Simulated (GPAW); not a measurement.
Two runs on GeS (puckered monolayer (GeS type)).

The cell holds 4 atoms: 2 Ge and 2 S. Its edges and angles: a = 3.931 Å, b = 3.720 Å, c = 13.200 Å, α = 90.0°, β = 90.0°, γ = 90.0°. Vacuum lies along c.

```xyz
4
Lattice="3.9311 0.0000 0.0000 0.0000 3.7195 0.0000 0.0000 0.0000 13.2000" Properties=species:S:1:pos:R:3
Ge    0.3449    0.0000    7.8002
S     2.0135    1.8598    7.7490
Ge    2.3105    1.8598    5.3998
S     0.0480    0.0000    5.4510
```

The structure was relaxed with LDA. The runs that relaxed it are not among those shown.

The first (GPAW, one-shot HSE06 on LDA, PAW, 6×6×1 mesh, static) moved the gap on the mesh from 1.50 eV to 2.11 eV.

What gap does the second give (GPAW, G0W0 on LDA, extrapolated in the cutoff, PAW, 6×6×1 mesh, screening to 60 eV, full frequency, Hilbert transform)?

2.23 eV, that is +0.12 eV from the first. The hybrid holds a fixed share of exchange, while G0W0 computes the screening of this system.

These stock PAW sets were not made for GW; the filled d or f shell of Ge lies in the frozen core, which bears on start and correction.

In the G0W0, extrapolated in the cutoff run levels were corrected at 2 k points alone, so a gap called «on the mesh» is the least over those, and an edge elsewhere would be missed.

Wall times in the study that this comes from, which may hold more runs than are used here (GPAW, GeS, 4 atoms, cutoff 450 eV), all on 4 MPI ranks of Arm Neoverse V1, shared host:

| run | level | k-mesh | bands | screening cutoff | frequencies | wall time |
| --- | --- | --- | --- | --- | --- | --- |
| SCF | LDA | 8×10×1 | – | – | – | 12 s |
| states at fixed density | LDA | 6×6×1 | 213 | – | – | 2.3 min |
| hybrid levels | HSE06 on LDA | 6×6×1 | – | – | – | 4.3 s |
| G0W0 | LDA | 6×6×1 | – | 60 eV | full frequency | 3.8 min |

Each time is that of one step. Some steps read the files of earlier runs, which need not all be listed here.

[Paths, hosts, dates, memory and timing lines, banners, echoed tables and standing remarks are left out of the program output.]

[Logs are printed without paths, hosts, clocks, repeated set-up lines and the standing remarks that a program may print on its own settings, such as how far it seeks lower states.]

[Runs of the session that timed out or met a known fault of the program may be left out.]

[Hosts, paths, dates, database ids (printed as entryN), source tags and the programs' standing remarks are cut or masked in the printed files.]
